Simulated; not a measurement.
# VGe2N4 bilayer (AB) in a perpendicular field, part 2 of 4

Aim: how the VGe2N4 bilayer (AB) screens a field along its normal, and what the field does to its bands. A positive field points along +c.

Plane-wave DFT, PBE-D3(BJ), built-in PAW (the session's first sound run).

So far. Step 2 (Relaxing the slab): The lattice constant a goes from 3.020 to 2.984 Å.

### Step 3. Single point, field 0

A sawtooth potential applies the field, turning back in the middle of the vacuum. With the dipole correction the typed value is the field outside the slab. The induced dipole is small, so the SCF threshold is tight.

The cell differs from the one that the last finished run ended in (c 65.752 → 35.432 Å).

File input.yaml:

```yaml
crystal:
  lattice:
    - [2.9841605693, 0.0, 0.0]
    - [-1.4920802846, 2.5843588619, 0.0]
    - [0.0, 0.0, 35.4324450325]
  atoms:
    - { symbol: "N", position: [0.0, 0.0, 0.2540044863] }
    - { symbol: Ge, position: [0.3333333333, 0.6666666667, 0.272345009] }
    - { symbol: "N", position: [0.3333333333, 0.6666666667, 0.3253315758], spin: -0.05 }
    - { symbol: V, position: [0.0, 0.0, 0.3573029228], spin: 0.75 }
    - { symbol: "N", position: [0.3333333333, 0.6666666667, 0.3892238082], spin: -0.05 }
    - { symbol: Ge, position: [0.3333333333, 0.6666666667, 0.442197396] }
    - { symbol: "N", position: [0.0, 0.0, 0.460310988] }
    - { symbol: "N", position: [0.3333333333, 0.6666666667, 0.5395965688] }
    - { symbol: Ge, position: [0.6666666667, 0.3333333333, 0.5578426412] }
    - { symbol: "N", position: [0.6666666667, 0.3333333333, 0.6107687246], spin: -0.05 }
    - { symbol: V, position: [0.3333333333, 0.6666666667, 0.6427109608], spin: 0.75 }
    - { symbol: "N", position: [0.6666666667, 0.3333333333, 0.6746688857], spin: -0.05 }
    - { symbol: Ge, position: [0.6666666667, 0.3333333333, 0.7276559273] }
    - { symbol: "N", position: [0.3333333333, 0.6666666667, 0.7459955137] }
magnetization:
  spin_polarized: true
kpoints:
  mp_grid: { grid: [18, 18, 1] }
  band_path:
    path: [[0, 0, 0], [0.5, 0, 0], [0.33333333, 0.33333333, 0], [0, 0, 0]]
    npoints: 16
hamiltonian:
  xc: pbe
  dispersion: d3bj
scf:
  occupations: { method: fermi_dirac, width: 0.02585 }
  convergence: { dr2_threshold: 1.0e-10 }
efield:
  axis: 3
  dipole_correction: true
  ramp_position: 0.97
  ramp_width: 0.06
  amplitude: 0
output:
  dos: { projected: true, e_range: [-6, 5] }
  bader: true
  write_potential: true
  write_density: true
  volumetric_format: npy
  elf: true
```

The run is started by

```bash
$ dft run input.yaml --threads 4 --pin off --max-ram 12288MiB --backend cpu --events-out ev --progress --plain --runs-dir out
```

Numbers of over 12 decimals in the logs are rounded to 6 here.

Output:

```text
[...]
Crystal: 14 atoms, lattice volume = 273.260 Å³
Basis set: ecut = 420 eV, 5195 PW (Γ)
Bands: 76, of which v1, the nominal top of the filled ones, is band 61 counted from 1 (60 counted from 0)
Symmetry: 6 space group operations
k-points: 37 of 324 (time reversal used)
[...]
Starting moments: Σ|m| = 1.7 μB on 6 of 14 sites
[...]
SCF iter   1: F=—  HF=-26073.157989 eV  |F-HF|=—  |Δ(HF+E_count)|=         —  Δρ=5.92e-2 (↑5.92e-2 ↓5.41e-2)  dr2=3.98e1  dr2_m=2.35e-1  M=0.688 μB ∫|m|=0.787 μB  β_m=0.64  ethr=3.10e-3  p=0.000 e·Å  D=2.39e-8 V/Å  ΔV_dip=-0.00 eV  dr2_dipole=1.25e-4  V_vac-E_F(+/−)=6.72/6.72 eV  ⟨swp⟩=8.3  Hψ=22281  notcnv=0  defer=17
[...]
efield: sawtooth ramp at fractional position 0.9700 (set: `efield.ramp_position`, or a place that a band, a saddle search or an elastic batch's reference lends), width 0.0600; the density the first Hamiltonian is built on has a dipole p = 0.000 e·Å; the dipole correction subtracts the counter field D = 2.39e-8 V/Å, which shifts the + side's vacuum level by -0.00 eV against the − side's; the planar-averaged density in the ramp window peaks in size at 3.1e-5 e/Å³
[...]
SCF iter   2: F=—  HF=-26075.595630 eV  |F-HF|=—  |Δ(HF+E_count)|=    2.44e0  Δρ=2.27e-2 (↑2.27e-2 ↓2.24e-2)  dr2=5.58e0  dr2_m=7.81e-3  M=0.998 μB ∫|m|=1.085 μB  β_m=0.38  ethr=3.10e-3  p=0.000 e·Å  D=1.73e-5 V/Å  ΔV_dip=-0.00 eV  dr2_dipole=1.27e-3  V_vac-E_F(+/−)=6.40/6.41 eV  ⟨swp⟩=3.3  Hψ=11506  notcnv=0  defer=502
density mixer auto → msr1: a metal under ldos (density of states about μ 0.51 of a free-electron gas's, 26 screened modes)
SCF iter   3: F=—  HF=-26081.626667 eV  |F-HF|=—  |Δ(HF+E_count)|=    6.03e0  Δρ=1.46e-2 (↑1.04e-2 ↓1.46e-2)  dr2=6.24e-1  dr2_m=1.52e-1  M=1.523 μB ∫|m|=1.687 μB  β_m=0.53  ethr=3.10e-3  p=0.000 e·Å  D=2.45e-4 V/Å  ΔV_dip=-0.01 eV  dr2_dipole=1.90e-3  V_vac-E_F(+/−)=5.86/5.87 eV  ⟨swp⟩=2.4  Hψ=8999  notcnv=0  defer=514
[...]
SCF iter  30: F=-26083.122735 eV  HF=-26083.122735 eV  |F-HF|=2.91e-11  |Δ(HF+E_count)|=  2.18e-11  Δρ=1.33e-8 (↑1.24e-8 ↓1.33e-8)  dr2=9.88e-13  dr2_m=1.49e-13  M=1.980 μB ∫|m|=2.435 μB  ethr=1.00e-12  p=0.001 e·Å  D=5.31e-4 V/Å  ΔV_dip=-0.02 eV  dr2_dipole=3.73e-14  V_vac-E_F(+/−)=5.78/5.80 eV  ⟨swp⟩=11.1  Hψ=22577  notcnv=0
SCF 1 converged in 30 iterations: F = -26083.122735 eV  dr2 = 9.88e-13
[...]
NSCF: frozen V_eff on 49 k-points
efield: sawtooth ramp at fractional position 0.9700 (kept from the solve that this one continues, or follows in the run), width 0.0600; the density the first Hamiltonian is built on has a dipole p = 0.001 e·Å; the dipole correction subtracts the counter field D = 5.31e-4 V/Å, which shifts the + side's vacuum level by -0.02 eV against the − side's; the planar-averaged density in the ramp window peaks in size at 3.1e-5 e/Å³
SCF converged after 30 iterations
Magnetization: 1.9805 μB (61.9902 up, 60.0098 down)
Absolute magnetization: 2.4350 μB (∫|ρ↑−ρ↓|, with the PAW one-centre terms)
[...]
Per-site moments (μB) at R_I (Å): [(0.00352811, 0.759572), (0.00298953, 0.759572), (-0.049176, 0.774445), (0.774345, 0.850155), (-0.048652, 0.774256), (0.00300481, 0.758408), (0.00363662, 0.758408), (0.00358737, 0.759086), (0.00301946, 0.759086), (-0.048621, 0.773561), (0.772385, 0.850326), (-0.048693, 0.774452), (0.00302971, 0.759568), (0.00371262, 0.759568)]
Free energy (F): -26083.122735 eV
[...]
Internal energy: -26083.120797 eV  (E = F + TS)
E sigma→0 (E₀):  -26083.121766 eV
Entropy (-TS):   -0.001938 eV (-0.138 meV/atom)
Fermi energy:    3.986335 eV
Dipole field:    D = 0.000531 V/Å  (p = 0.000802 e·Å, saw-weighted, corrected)
Work function:   Φ+ = 5.7801 eV   Φ− = 5.7989 eV
Levels:          The Fermi level and band energies are counted from a zero that moves with the ramp; work functions are not
[...]
--- Band table (eV; the first three rows and the last of 74) ---
  k-point 0 ↑: bands = [... 57 lower, 1.9777, 2.3551, 2.8509, 3.8239, 3.9788, 6.2000, 6.2000, 6.2033, ... 11 higher]
  k-point 1 ↑: bands = [... 57 lower, 1.9281, 2.4941, 2.8948, 3.8529, 3.9728, 6.0347, 6.0744, 6.0912, ... 11 higher]
  k-point 2 ↑: bands = [... 57 lower, 1.7906, 2.6071, 2.9081, 3.8163, 3.8761, 5.8653, 5.9233, 5.9394, ... 11 higher]
  k-point 36 ↓: bands = [... 57 lower, 1.8104, 2.3020, 2.3270, 4.2328, 4.2517, 5.6150, 5.6339, 6.6506, ... 11 higher]
--- Bader charges: 14 sites ---
  site symbol  charge [e]  shift [e]    m [muB]
     0      N     -1.4792     0.0163     0.0059
     1     Ge      1.9840     0.0212     0.0073
     2      N     -1.3949     0.0049     0.0009
     3      V      1.7812     0.0000     0.9621
     4      N     -1.3963     0.0049     0.0017
     5     Ge      1.9904     0.0219     0.0073
     6      N     -1.4842     0.0170     0.0059
     7      N     -1.4807     0.0164     0.0059
     8     Ge      1.9864     0.0214     0.0074
     9      N     -1.3968     0.0049     0.0015
    10      V      1.7804     0.0000     0.9596
    11      N     -1.3952     0.0049     0.0014
    12     Ge      1.9841     0.0213     0.0074
    13      N     -1.4793     0.0164     0.0061
  estimated error of the sums over rays = 7.1e-4 e
```

It took 62 s on 4 threads of AMD EPYC 9R45 (Zen 5), shared host; peak memory 1.9 GiB; 4.1 min of CPU time.

The column dr2 measures how far the density is from self-consistency, as an energy; F and HF (Harris–Foulkes) agree once it is small.

This step gave:

- energy at zero smearing: -26083.1218 eV
- total moment: 1.980 μB
- dipole along the normal: 8.02e-4 e·Å
- gap along the path: 0.09870 eV
- ionisation energy, upper face: 5.787 eV
- electron affinity, upper face: 5.688 eV
- gap, the smaller of path and mesh: 0.09870 eV

Running mean over a fixed 2.5 Å (it still follows the layers) of the planar mean; the ramp of the sawtooth is left out. Electron's electrostatic potential energy less the Fermi level against z:

| z (Å) | electron's electrostatic potential energy less the Fermi level (eV) |
| --- | --- |
| 4 | 5.80 |
| 5 | 5.80 |
| 6 | 5.79 |
| 7 | 5.46 |
| 8 | -0.0310 |
| 9 | -7.44 |
| 10 | -8.71 |
| 11 | -6.08 |
| 12 | -7.81 |
| 13 | -8.90 |
| 14 | -6.00 |
| 15 | -8.04 |
| 16 | -8.56 |
| 17 | -3.10 |
| 18 | -0.0566 |
| 19 | -6.93 |
| 20 | -8.90 |
| 21 | -6.32 |
| 22 | -7.41 |
| 23 | -9.17 |
| 24 | -6.14 |
| 25 | -7.63 |
| 26 | -8.74 |
| 27 | -3.76 |
| 28 | 4.25 |
| 29 | 5.73 |
| 30 | 5.78 |
| 31 | 5.78 |
| 32 | 5.78 |

The density of states has structure finer than the step of the table below, so its rows give means over 0.2 eV, whole bins alone (the curve runs from -6 to 2.08 eV). Peaks (eV: height): total -5.75: 11.2, -5.28: 9.84, -4.73: 17.9, -2.91: 16.2, -2.58: 12.5, -2.39: 14.5, -1.01: 12.7; up -4.79: 8.50, -3.02: 9.00, -2.69: 6.43, -2.31: 8.11, -2.22: 6.30, -1.01: 12.7, 1.58: 6.53; down -4.73: 11.1, -2.91: 9.48, -2.58: 7.95, -2.39: 8.27, -2.25: 8.52, -2.17: 8.82, 0.12: 9.71.

Density of states against energy, zero at the Fermi level of the run, which the smearing sets inside the gap; means over each step; values in states/eV a cell:

| energy (eV) | total | up | down |
| --- | --- | --- | --- |
| -5.8 | 7.62 | 3.90 | 3.72 |
| -5.6 | 4.87 | 2.09 | 2.78 |
| -5.4 | 5.58 | 3.04 | 2.54 |
| -5.2 | 7.48 | 3.85 | 3.63 |
| -5.0 | 7.21 | 3.86 | 3.35 |
| -4.8 | 12.8 | 6.43 | 6.41 |
| -4.6 | 9.96 | 4.43 | 5.53 |
| -4.4 | 4.88 | 2.38 | 2.51 |
| -4.2 | 5.12 | 2.78 | 2.34 |
| -4.0 | 7.23 | 3.62 | 3.61 |
| -3.8 | 6.44 | 3.15 | 3.28 |
| -3.6 | 6.49 | 3.49 | 3.00 |
| -3.4 | 7.14 | 3.49 | 3.65 |
| -3.2 | 7.51 | 3.55 | 3.96 |
| -3.0 | 12.9 | 7.32 | 5.55 |
| -2.8 | 11.7 | 5.26 | 6.46 |
| -2.6 | 10.9 | 5.25 | 5.68 |
| -2.4 | 12.4 | 6.47 | 5.94 |
| -2.2 | 11.1 | 4.80 | 6.34 |
| -2.0 | 6.57 | 2.99 | 3.59 |
| -1.8 | 5.62 | 2.65 | 2.98 |
| -1.6 | 2.60 | 1.24 | 1.36 |
| -1.4 | 2.36 | 1.14 | 1.22 |
| -1.2 | 1.19 | 0.559 | 0.631 |
| -1.0 | 5.90 | 5.70 | 0.200 |
| -0.8 | 2.40 | 2.40 | 0 |
| -0.6 | 0.957 | 0.957 | 0 |
| -0.4 | 0.556 | 0.556 | 0 |
| -0.2 | 0.600 | 0.600 | 0 |
| 0.0 | 0.424 | 0.164 | 0.260 |
| 0.2 | 5.05 | 0.302 | 4.74 |
| 0.4 | 1.58 | 0.608 | 0.973 |
| 0.6 | 1.49 | 0.832 | 0.656 |
| 0.8 | 1.70 | 1.14 | 0.564 |
| 1.0 | 2.30 | 1.57 | 0.731 |
| 1.2 | 1.97 | 1.96 | 0.00994 |
| 1.4 | 3.20 | 3.20 | 0 |
| 1.6 | 5.27 | 5.08 | 0.185 |
| 1.8 | 4.35 | 3.26 | 1.10 |

Projected DOS per atom over height of the atomic layer and energy from the Fermi level. Layers: N Ge N V N Ge N N Ge N V N Ge N from below.

Ten even steps from '0' (0.00 states/eV) to '9' (1.91 states/eV), each cell a mean:
```
00191000019100
00171000018100
00040000004000
00030000004000
00040000003000
00080000008000
00010000001000
00030000003000
00070000007000
10101011010101
30202033020202
60535044043506
40747044074704
50757055075705
30434034043403
20333022033302
31333033033313
31111133011113
52535255243525
21324132142312
21212122121212
21313122131312
```
Columns: height of the atomic layer (Å) from 9 to 26.4 (not evenly spaced); rows upwards: energy from the Fermi level (eV) from -5.96 to 2.05.

Projected DOS per atom, spin up over height of the atomic layer and energy from the Fermi level. Layers: N Ge N V N Ge N N Ge N V N Ge N from below.

Ten even steps from '_' (0.00 states/eV) to '@' (1.47 states/eV), each cell a mean:
```
____..**..________..**..____
____..@@..________..@@..____
______++____________++______
______--____________--______
______..____________::______
____________________________
______..____________..______
______==____________--______
______@@____________@@______
____________________________
..__..__..__::::__..__..__..
--__--::::__::::__::..::__--
--__==--==__----__==--==__--
--__==--==__----__==--==__--
::__::::::__::::__--::::__::
..__::::::__....__::::::__..
::__..::::__::::__::::::__::
::____..____..::____..____::
--..--::--..----..::::--..--
..__::..::__::..__::..::__..
..__..__..__....__......__..
....::..::........::..::....
```
Columns: height of the atomic layer (Å) from 9 to 26.4 (not evenly spaced); rows upwards: energy from the Fermi level (eV) from -5.96 to 2.05.

Projected DOS per atom, spin down over height of the atomic layer and energy from the Fermi level. Layers: N Ge N V N Ge N N Ge N V N Ge N from below.

Ten even steps from '_' (0.00 states/eV) to '@' (1.55 states/eV), each cell a mean:
```
______++____________**______
____________________________
____________________________
______..____________..______
______--____________::______
______@@____________@@______
____________________________
____________________________
____________________________
____________________________
::__..__..__::::__..__..__..
==__--::--__::::__--..--__--
::__++::==__::::__==::++__::
--__==--==__----__==--==__--
..__::..::__::::__::..::__::
..__......__....__......__..
..__......__....__::....__..
::__________....__________::
--..--::--..----..--::--..--
..__::..::__....__::..::__..
..__..__..__....__..__..__..
......__........__..__..__..
```
Columns: height of the atomic layer (Å) from 9 to 26.4 (not evenly spaced); rows upwards: energy from the Fermi level (eV) from -5.96 to 2.05.

Deep bands are left out, so band numbers here count from the lowest band kept and differ from the log's. The electronic bands at the labelled points (eV, zero at the Fermi level of the run, which the smearing sets inside the gap; # counts the bands kept):

```
  point  up #24  up #25  up #26  up #27  down #23  down #24  down #25  down #26
      Γ   -0.16   -0.01    2.21    2.21     -1.64     -1.13      0.85      1.02
halfway   -0.75   -0.73    1.60    1.67     -1.65     -1.46      0.44      0.47
      M   -0.99   -0.97    1.03    1.05     -2.09     -2.07      0.10      0.13
halfway   -0.87   -0.85    0.57    0.58     -1.99     -1.89      0.13      0.15
      K   -0.61   -0.59    0.13    0.15     -1.68     -1.66      0.25      0.27
halfway   -0.91   -0.89    1.51    1.53     -1.72     -1.58      0.28      0.30
      Γ   -0.16   -0.01    2.21    2.21     -1.64     -1.13      0.85      1.02
```

Spin density in the ca plane at fractional y = 0.667, with atoms of Ge and N and V within 0.2 Å of it.

Ten even steps from '0' (-0.09 × 1e-1 e/Å³) to '9' (8.98 × 1e-1 e/Å³), each cell a mean:
```
00000000000000000000000000000000000000000000
00000000000000000000000000000000000000000000
00000000000000000000000000000000000000000000
00000000000000000000000231000000000000000000
00000000000000000000014895200000000000000000
00000000000000000000015996200000000000000000
00000000000000000000001331000000000000000000
00000000000000000000000010000000000000000000
```
Columns run along c (16.0 Å, from fractional 0.40 to 0.85 of the cell), rows up along a (3.0 Å). Atoms in or near the plane, at fractional coordinates: Ge at (0.44, 0.33), N at (0.54, 0.33), V at (0.64, 0.33), N at (0.75, 0.33).

Electrostatic potential energy in the ca plane at fractional y = 0.667, with atoms of Ge and N and V within 0.2 Å of it. With pseudopotentials it is smooth inside the atoms' cores, unlike the true potential.

Ten even steps from '0' (-46 eV) to '9' (10 eV), each cell a mean:
```
99999999999998888899998657899998888999999876
99999999999998888899997657899998888999999876
99999999999998766789988778889987678999999877
99999999999997433577547888546864336899998546
99999999999986211364003886102642014799995003
99999999999986211364003886001642014799995003
99999999999987422477436888536863235899998436
99999999999998766789888778889986668999999877
```
Columns run along c (16.0 Å, from fractional 0.12 to 0.57 of the cell; values clipped at the 3rd and 97th percentile), rows up along a (3.0 Å). Atoms in or near the plane, at fractional coordinates: Ge at (0.27, 0.33), N at (0.33, 0.33), N at (0.39, 0.33), Ge at (0.44, 0.33), N at (0.54, 0.33).

Valence density in the ca plane at fractional y = 0.667, with atoms of Ge and N and V within 0.2 Å of it. It is the smooth field of the valence electrons, not physical close to the nuclei.

Values in e/Å³, 5 rows by 16 columns, each cell a mean:
```
 0  0  0  0  0  0  0  0  0  0  0  0  0  0  0  0
 0  0  0  0  0  0  0  0  0  0  0  0  0  0  1  0
 0  0  0  0  0  0  0  0  9  1  2  1  2  1  9  0
 0  0  0  0  0  0  0  1 18  1  3  1  3  1 18  0
 0  0  0  0  0  0  0  0  1  0  1  0  1  0  1  0
```
Columns run along c (16.0 Å, from fractional 0.04 to 0.49 of the cell), rows up along a (3.0 Å). Atoms in or near the plane, at fractional coordinates: Ge at (0.27, 0.33), N at (0.33, 0.33), N at (0.39, 0.33), Ge at (0.44, 0.33).

The gap is 0.10 eV, with the valence edge 5.79 eV and the conduction edge 5.69 eV under the upper vacuum level.

### Step 4. Single point, field 0.1 V/Å

input.yaml, as its differences from that of step 3:

```diff
@@ -36,8 +36,6 @@
   dipole_correction: true
-  ramp_position: 0.97
-  ramp_width: 0.06
-  amplitude: 0
+  ramp_position: 0.9551
+  ramp_width: 0.0897
+  amplitude: 0.1
 output:
-  dos: { projected: true, e_range: [-6, 5] }
-  bader: true
   write_potential: true
@@ -45,2 +43 @@
   volumetric_format: npy
-  elf: true
```

Output:

```text
[...]
Crystal: 14 atoms, lattice volume = 273.260 Å³
Basis set: ecut = 420 eV, 5195 PW (Γ)
Bands: 76, of which v1, the nominal top of the filled ones, is band 61 counted from 1 (60 counted from 0)
Symmetry: 6 space group operations
k-points: 37 of 324 (time reversal used)
[...]
Starting moments: Σ|m| = 1.7 μB on 6 of 14 sites
[...]
k-point 1 ↑: bands = [... 57 lower, 1.9247, 2.4943, 2.8944, 3.8534, 3.9718, 6.0351, 6.0700, 6.0949, ... 11 higher]
  k-point 2 ↑: bands = [... 57 lower, 1.7874, 2.6074, 2.9076, 3.8174, 3.8745, 5.8657, 5.9181, 5.9442, ... 11 higher]
  k-point 36 ↓: bands = [... 57 lower, 1.8097, 2.3022, 2.3283, 4.2380, 4.2463, 5.6211, 5.6283, 6.6600, ... 11 higher]
[key lines of the parts left out:]
SCF converged after 29 iterations
Magnetization: 1.9814 μB (61.9907 up, 60.0093 down)
Free energy (F): -26083.126686 eV
Fermi energy:    3.987168 eV
Dipole field:    D = 0.051786 V/Å  (p = 0.078203 e·Å, saw-weighted, corrected)
```

Elapsed: 43 s, on 4 threads; peak memory 1.9 GiB.

The dipole is 0.0782 e·Å, and the gap 0.104 eV.

### Step 5. Atoms held, field -0.1 V/Å

input.yaml, as its differences from that of step 4:

```diff
@@ -38,3 +38,3 @@
   ramp_width: 0.0897
-  amplitude: 0.1
+  amplitude: -0.1
 output:
```

Output:

```text
[...]
Crystal: 14 atoms, lattice volume = 273.260 Å³
Basis set: ecut = 420 eV, 5195 PW (Γ)
Bands: 76, of which v1, the nominal top of the filled ones, is band 61 counted from 1 (60 counted from 0)
Symmetry: 6 space group operations
k-points: 37 of 324 (time reversal used)
[...]
Starting moments: Σ|m| = 1.7 μB on 6 of 14 sites
[...]
k-point 1 ↑: bands = [... 57 lower, 1.9426, 2.4914, 2.8974, 3.8499, 3.9774, 6.0312, 6.0549, 6.1106, ... 11 higher]
  k-point 2 ↑: bands = [... 57 lower, 1.8051, 2.6038, 2.9113, 3.8108, 3.8834, 5.8626, 5.9040, 5.9598, ... 11 higher]
  k-point 36 ↓: bands = [... 57 lower, 1.8346, 2.2776, 2.3516, 4.2201, 4.2636, 5.6018, 5.6438, 6.6371, ... 11 higher]
[key lines of the parts left out:]
SCF converged after 29 iterations
Magnetization: 1.9763 μB (61.9881 up, 60.0119 down)
Free energy (F): -26083.126529 eV
Fermi energy:    3.983332 eV
Dipole field:    D = -0.050802 V/Å  (p = -0.076718 e·Å, saw-weighted, corrected)
```

Run time: 43 s. Hardware: 4 threads; peak memory 1.9 GiB; 2.8 min of CPU time.

The dipole is -0.0767 e·Å, and the gap on the mesh 0.084 eV.

### Step 6. Single point, field 0.5 V/Å

input.yaml, as its differences from that of step 5:

```diff
@@ -36,5 +36,5 @@
   dipole_correction: true
-  ramp_position: 0.9551
-  ramp_width: 0.0897
-  amplitude: -0.1
+  ramp_position: 0.909
+  ramp_width: 0.1819
+  amplitude: 0.5
 output:
```

Output:

```text
[...]
Crystal: 14 atoms, lattice volume = 273.260 Å³
Basis set: ecut = 420 eV, 5195 PW (Γ)
Bands: 76, of which v1, the nominal top of the filled ones, is band 61 counted from 1 (60 counted from 0)
Symmetry: 6 space group operations
k-points: 37 of 324 (time reversal used)
[...]
Starting moments: Σ|m| = 1.7 μB on 6 of 14 sites
[...]
k-point 1 ↑: bands = [... 57 lower, 1.9742, 2.4736, 2.9097, 3.8378, 3.9940, 5.9771, 6.0338, 6.1449, ... 11 higher]
  k-point 2 ↑: bands = [... 57 lower, 1.8369, 2.5830, 2.9272, 3.7941, 3.9051, 5.8282, 5.8717, 6.0102, ... 11 higher]
  k-point 36 ↓: bands = [... 57 lower, 1.8847, 2.2232, 2.4283, 4.1943, 4.2817, 5.5743, 5.6525, 6.6121, ... 11 higher]
[key lines of the parts left out:]
SCF converged after 29 iterations
Magnetization: 1.9593 μB (61.9796 up, 60.0204 down)
Free energy (F): -26083.220071 eV
Fermi energy:    3.974295 eV
Dipole field:    D = 0.257757 V/Å  (p = 0.389246 e·Å, saw-weighted, corrected)
```

The job ended after 44 s (4 threads; peak memory 1.9 GiB; 2.9 min of CPU time).

The dipole is 0.389 e·Å.

(Continued in part 3 of 4.)

[Logs are printed without paths, hosts, clocks, repeated set-up lines and the standing remarks that a program may print on its own settings, such as how far it seeks lower states.]

[Hosts, paths, dates, database ids (printed as entryN), source tags and the programs' standing remarks are cut or masked in the printed files.]

[Maps of the electrostatic potential energy from the program leave out the sawtooth potential of an applied field or a dipole correction, so their vacuum need not be flat; planar profiles and work functions include it.]

[The density of states shown here was stored with 400 of the rows of the run's finer table, so its peaks can read low, often by over a quarter, or be missed, and its means over a window can be off by a tenth or more.]
